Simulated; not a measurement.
# Antifluorite-type Na2S, size series (48 atoms): a short ab initio trajectory, part 2 of 2

How do the atoms of antifluorite-type Na2S, size series (48 atoms) move, and what local order do they keep?

Kohn-Sham DFT, r2SCAN, PAW (set soft_2), plane waves.

So far. Step 2 (Dynamics started at 300 K): Over the second half of 112 fs the temperature averages 182 K with swings of 17 K r.m.s. The conserved energy stays within 0.037 meV/atom, peak to peak. From first frame to last Na has the largest mean square displacement, 0.040 Å² at the end; the farthest move is 0.36 Å. The mean temperature of 182 K lies well off the 300 K of the input, so the thermostat hasn't yet brought the run to equilibrium. The run spans 0.11 ps, too short for its means to be equilibrium values.

## Step 4: Single point at the last frame

The last frame is solved again with fuller output, to read the electronic structure of a thermally displaced geometry.

File input.yaml:

```yaml
crystal:
  lattice:
    - [13.08, 0.0, 0.0]
    - [0.0, 13.08, 0.0]
    - [0.0, 0.0, 6.54]
  atoms:
    - { symbol: S, position: [0.00165, 0.9976, 0.00507] }
    - { symbol: Na, position: [0.11734, 0.1242, 0.26845] }
    - { symbol: Na, position: [0.37099, 0.3826, 0.74999] }
    - { symbol: S, position: [0.00141, 0.25479, 0.49326] }
    [... 38 atom lines left out ...]
    - { symbol: S, position: [0.7403, 0.49577, 0.52484] }
    - { symbol: Na, position: [0.89298, 0.63188, 0.75547] }
    - { symbol: Na, position: [0.62647, 0.88334, 0.24603] }
    - { symbol: S, position: [0.76002, 0.76224, 0.01607] }
    - { symbol: Na, position: [0.88839, 0.87231, 0.29962] }
    - { symbol: Na, position: [0.6285, 0.62061, 0.77429] }
kpoints:
  mp_grid: { grid: [1, 1, 2] }
hamiltonian:
  xc: r2scan
scf:
  occupations: { method: fixed }
output:
  forces: true
  stress: true
  populations: true
  dos:
    method: { smearing: { sigma: 0.08 } }
    de: 0.1
    projected: { site_lists: { Na: [Na], S: [S] } }
  eigenvalues: true
  write_density: true
  write_potential: true
  volumetric_format: npy
  elf: true
```

The run is started by

```console
$ dft run input.yaml --threads 4 --pin off --max-ram 8192MiB --backend cpu --events-out ev --progress --plain --runs-dir out
```

What it wrote:

```text
[...]
Crystal: 48 atoms, lattice volume = 1118.905 Å³
Basis set: ecut = 500 eV, 28307 PW (Γ), exchange–correlation on 384×384×192 points (64 copies of the dense FFT grid, shifted against one another)
Bands: 240, of which v1, the nominal top of the filled ones, is band 192 counted from 1 (191 counted from 0)
Symmetry: 1 space group operations
[...]
k-points: 2
[...]
SCF iter   1: F=—  HF=-62188.211754 eV  |F-HF|=—  |Δ(HF+E_count)|=         —  Δρ=7.34e-3  dr2=2.80e-1  dr2_τ=6.00e-2  ethr=1.77e-3  ⟨swp⟩=4.0  Hψ=1363  notcnv=0  defer=87
[...]
SCF iter   7: F=-62188.440214 eV  HF=-62188.440214 eV  |F-HF|=5.36e-9  |Δ(HF+E_count)|=   3.29e-7  Δρ=1.09e-6  dr2=2.19e-8  dr2_τ=1.01e-9  ethr=2.60e-11  ⟨swp⟩=19.0  Hψ=4004  notcnv=0
SCF 1 converged in 7 iterations: F = -62188.440214 eV  dr2 = 2.19e-8
[...]
SCF converged after 7 iterations
Free energy (F): -62188.440214 eV
[...]
Internal energy: -62188.440214 eV  (E = F + TS)
E sigma→0 (E₀):  -62188.440214 eV
Fermi energy:    1.836485 eV
[...]
--- Forces (eV/Å), atoms counted from 1 ---
  atom   1  S     -0.18539805     0.12276161     0.07635115
  atom   2  Na     0.02151593     0.06556285    -0.24713427
  atom   3  Na     0.05095675    -0.27286557     0.06576116
  atom   4  S     -0.41962698    -0.28700266     0.36199466
  atom   5  Na    -0.14714173    -0.01607190     0.13036992
  atom   6  Na     0.21567871     0.34343823    -0.46223243
  atom   7  S     -0.10435060    -0.35742689     0.66509017
  atom   8  Na     0.30495973    -0.10567388     0.10358831
  atom   9  Na    -0.25251786     0.16100638    -0.14770445
  atom  10  S      0.58460213    -0.17903121     0.33169370
  atom  11  Na    -0.09625623    -0.17027738    -0.15326862
  atom  12  Na    -0.13193487    -0.00364391    -0.30143336
  atom  13  S      0.03482382    -0.19331820     0.24159690
  atom  14  Na    -0.09719919     0.17499397     0.22755773
[...]
atom  47  Na    -0.34572537     0.32538266    -0.69250042
  atom  48  Na     0.17881706     0.35223829    -0.03847465
  max |Σ_I F_I| component: 6.24e-5 eV/Å
--- Stress (GPa, compression-positive) ---
        0.101246       0.122922       0.019599
        0.122922       0.148164      -0.170868
        0.019599      -0.170868       0.119876
  P = ⅓ Tr σ = 0.1231 GPa (1.231 kbar)
--- Band table (eV) ---
[...]
--- Löwdin populations: 48 sites ---
  site symbol       q [e]
     0      S      7.2115
     1     Na      8.3477
     2     Na      8.3458
[...]
47     Na      8.3460
  spilling = 0.003834 (of n_electrons = 384.000000)
```

Elapsed: 41 s, on 4 threads of Arm Neoverse V2, shared host; peak memory 4.2 GiB.

Read from the output:

- free energy: -62188.4402 eV
- free energy per atom: -1295.5925 eV/atom
- SCF cycles: 7
- pressure: 0.1231 GPa
- r.m.s. force component: 0.2497 eV/Å
- longest force: 0.8396 eV/Å
- Fermi energy: 1.836 eV
- gap (highest filled to lowest empty level): 2.911 eV
- spilling of the projection: 0.003834

Length of the force by element:

```
element  coordination  atoms  mean length of the force (eV/Å)  spread  least   most
     Na           all     32                            0.364   0.147  0.155  0.840
      S           all     16                            0.468   0.184  0.142  0.762
```

Löwdin charges by element (they lack the spilled electrons, 0.031 e an atom on average):

```
element  coordination  atoms  mean charge (e)  spread  least   most
     Na           all     32            0.654  0.0011  0.652  0.658
      S           all     16            -1.22  0.0051  -1.23  -1.20
```

Density of states as counts of states in windows of 1 eV (from the Fermi level), total and the larger projections:

```
from (eV)  to (eV)  total   S p  Na s   S s
      -18      -11    0.0   0.0   0.0   0.0
      -11      -10   32.0   0.0   3.4  28.4
      -10       -2    0.0   0.0   0.0   0.0
       -2       -1   33.7  26.8   6.1   0.4
       -1        0   61.3  58.4   1.6   0.1
        0        1    1.1   1.1   0.0   0.0
        1        2    0.0   0.0   0.0   0.0
        2        3    1.0   0.0   0.7   0.3
        3        4    0.6   0.0   0.1   0.0
        4        5   10.4   1.1   3.4   0.8
```

The curve was stored every 0.10 eV, coarse against its broadening of 0.08 eV, so these counts are rough.

With fixed occupations the program's Fermi level is the highest filled level; weight inside the gap is the broadening of levels at its edges.

Between -26 and -18 eV lie 192 more states.

The stored curve holds about 320 of the 384 electrons; the rest, give or take the few that broadening carries across the Fermi level, lie in deeper levels below its range.

The levels nearest the highest filled one (over half full), pooled over k-points and spins:

```
level less the highest filled one (eV)  occupation
                                -0.108           2
                               -0.0758           2
                                -0.065           2
                               -0.0558           2
                               -0.0376           2
                                     0           2
                                  2.91           0
                                  4.03           0
                                  4.05           0
                                  4.19           0
                                  4.34           0
                                  4.38           0
```

Valence density in the ab plane at fractional z = 0.238, with atoms of Na within 0.2 Å of it. It is the smooth field of the valence electrons, not physical close to the nuclei.

Ten steps, logarithmic in the rise over the least value, from '0' (0 e/Å³) to '9' (16 e/Å³), each cell a mean:
```
0000000000000000000000000000000000000
0001453100001564100001564100000022100
0015997300004898400004898400000377510
0003786200002686200002676200000366410
0000110000000010000000000000000011000
0000000000000000000000000001110000000
0000000000000000000000000000000000000
0000121000000232000000132100000366300
0003786200004897300002698400001699720
0004897200004897300002687400000477410
0001342000000232000000122000000001000
0000000000000000000000000000000000000
0000000000000000000000000000000000000
0001331000001453100000233100000232000
0015896200004898300002687300003797400
0015896200003786200001576300002787300
0000221000000111000000011000000121000
0000000000000000000000000011100000000
0000000000000000000000000001000000000
0002431000001331000001232000001453100
0037984000016885100004897300004897300
0026873000015885100004897200003786200
0001210000001221000001231000000111000
0000000000000000000000000000000000000
```
Columns run along a (13.1 Å), rows up along b (13.1 Å). Atoms in or near the plane, at fractional coordinates: Na at (0.12, 0.12), Na at (0.37, 0.12), Na at (0.13, 0.37), Na at (0.38, 0.38), Na at (0.14, 0.61), Na at (0.38, 0.62), Na at (0.14, 0.88), Na at (0.38, 0.88), Na at (0.62, 0.12), Na at (0.87, 0.13), Na at (0.87, 0.37), Na at (0.63, 0.62), Na at (0.89, 0.63), Na at (0.63, 0.88).

Electrostatic potential energy in the ab plane at fractional z = 0.238, with atoms of Na within 0.2 Å of it. With pseudopotentials it is smooth inside the atoms' cores, unlike the true potential.

Ten even steps from '0' (-57 eV) to '9' (7 eV), each cell a mean:
```
9999999999999999999999999999999999999
9998767999998657899998657899999988899
9996103899997102799997101799999743689
9997325899998435899998535899999854789
9999889999999999999999999999999998999
9999999999999999999999999999999999999
9999999999999999999999999999999999999
9999888999999878999999878999999855799
9997314899997203799998402699998400489
9997204899997214899998513799999744799
9999878999999888999999888999999999999
9999999999999999999999999999999999999
9999999999999999999999999999999999999
9998878999998767999999878999999878999
9996114899997102799998513799998302799
9996115899997324899998635899998413799
9999888999999889999999989999999888999
9999999999999999999999999999999999999
9999999999999999999999999999999999999
9998789999998888999999878999998767999
9983027999985116899996103899996102799
9985247999986226999997214899997425899
9999889999999889999999888999999889999
9999999999999999999999999999999999999
```
Columns run along a (13.1 Å; values clipped at the 3rd and 97th percentile), rows up along b (13.1 Å). Atoms in or near the plane, at fractional coordinates: Na at (0.12, 0.12), Na at (0.37, 0.12), Na at (0.13, 0.37), Na at (0.38, 0.38), Na at (0.14, 0.61), Na at (0.38, 0.62), Na at (0.14, 0.88), Na at (0.38, 0.88), Na at (0.62, 0.12), Na at (0.87, 0.13), Na at (0.87, 0.37), Na at (0.63, 0.62), Na at (0.89, 0.63), Na at (0.63, 0.88).

Mean Löwdin charges: Na +0.65, S -1.22 e (they miss 0.38 % of the electrons, so they add up to more than the cell's charge). The largest share in the top eV of filled states is S p (97 % of the projected weight), and in the lowest eV of empty states Na s (71 % of the projected weight).

Local excerpt of 11 atoms (numbers count through the whole input) about Na23, picked at random; x, y, z are measured from there.

```
atom      x      y      z  distance (Å)  bonds  Löwdin charge (e)     Fx     Fy  Fz (eV/Å)
Na23   0.00   0.00   0.00          0.00      4               0.65  -0.27  -0.30       0.06
 S25   1.49   1.53  -1.55          2.64      8              -1.21   0.08   0.29      -0.47
 S40   1.58  -1.65   1.53          2.75      8              -1.22  -0.06  -0.29       0.31
  S7  -1.77   1.59   1.57          2.85      8              -1.22  -0.10  -0.36       0.67
 S22  -1.72  -1.75  -1.75          3.02      8              -1.21   0.21  -0.11       0.30
 Na6  -0.18   3.13   0.18          3.14      4               0.65   0.22   0.34      -0.46
Na45   3.19   0.02   0.03          3.19      4               0.65   0.16  -0.21      -0.34
Na15  -0.14  -0.10  -3.23          3.23      4               0.65   0.11   0.13      -0.15
Na21  -3.23  -0.06  -0.02          3.23      4               0.66  -0.13  -0.21       0.02
Na15  -0.14  -0.10   3.31          3.32      4               0.65   0.11   0.13      -0.15
Na18  -0.02  -3.43  -0.09          3.43      4               0.65  -0.09   0.29       0.00
```

The column of bonds counts only the pairs Na-S within 3.52 Å; other neighbours, such as metal atoms beside each other in a compound, aren't counted, and periodic images can show an atom twice.

## Step 5: Outcome

```json
{"mean temperature, second half": "182.1 K", "temperature swing, second half": "17.18 K", "slope of the conserved energy against time, by least squares": "0.1019 meV/atom/ps", "free energy per atom": "-1295.5925 eV/atom", "density": "1.853 g/cm³", "pressure": "0.1231 GPa", "r.m.s. force component": "0.2497 eV/Å", "gap (highest filled to lowest empty level)": "2.911 eV", "wall time of the 2 DFT runs": "11 min"}
```

Over the second half of 112 fs the temperature averages 182 K with swings of 17 K r.m.s. The conserved energy stays within 0.037 meV/atom, peak to peak. The mean temperature of 182 K lies well off the 300 K of the input, so the thermostat hasn't yet brought the run to equilibrium. The run spans 0.11 ps, too short for its means to be equilibrium values. With the cutoffs above, all Na atoms have 4 and all S atoms have 8 bonded neighbours. Between filled and empty levels lie 2.91 eV on the run's k-points; the mesh holds the band edges only if they fold onto it, so the gap at this level can be narrower or closed, while semilocal functionals tend to narrow gaps against experiment.

Caveats: The dynamics ran on a 1×1×1 mesh and the single point on 1×1×2, so their forces and energies differ by that too. The pressure of a single frame lacks the kinetic term, about 0.11 GPa here.

[Logs are printed without paths, hosts, clocks, repeated set-up lines and the standing remarks that a program may print on its own settings, such as how far it seeks lower states.]

[Hosts, paths, dates, database ids (printed as entryN), source tags and the programs' standing remarks are cut or masked in the printed files.]
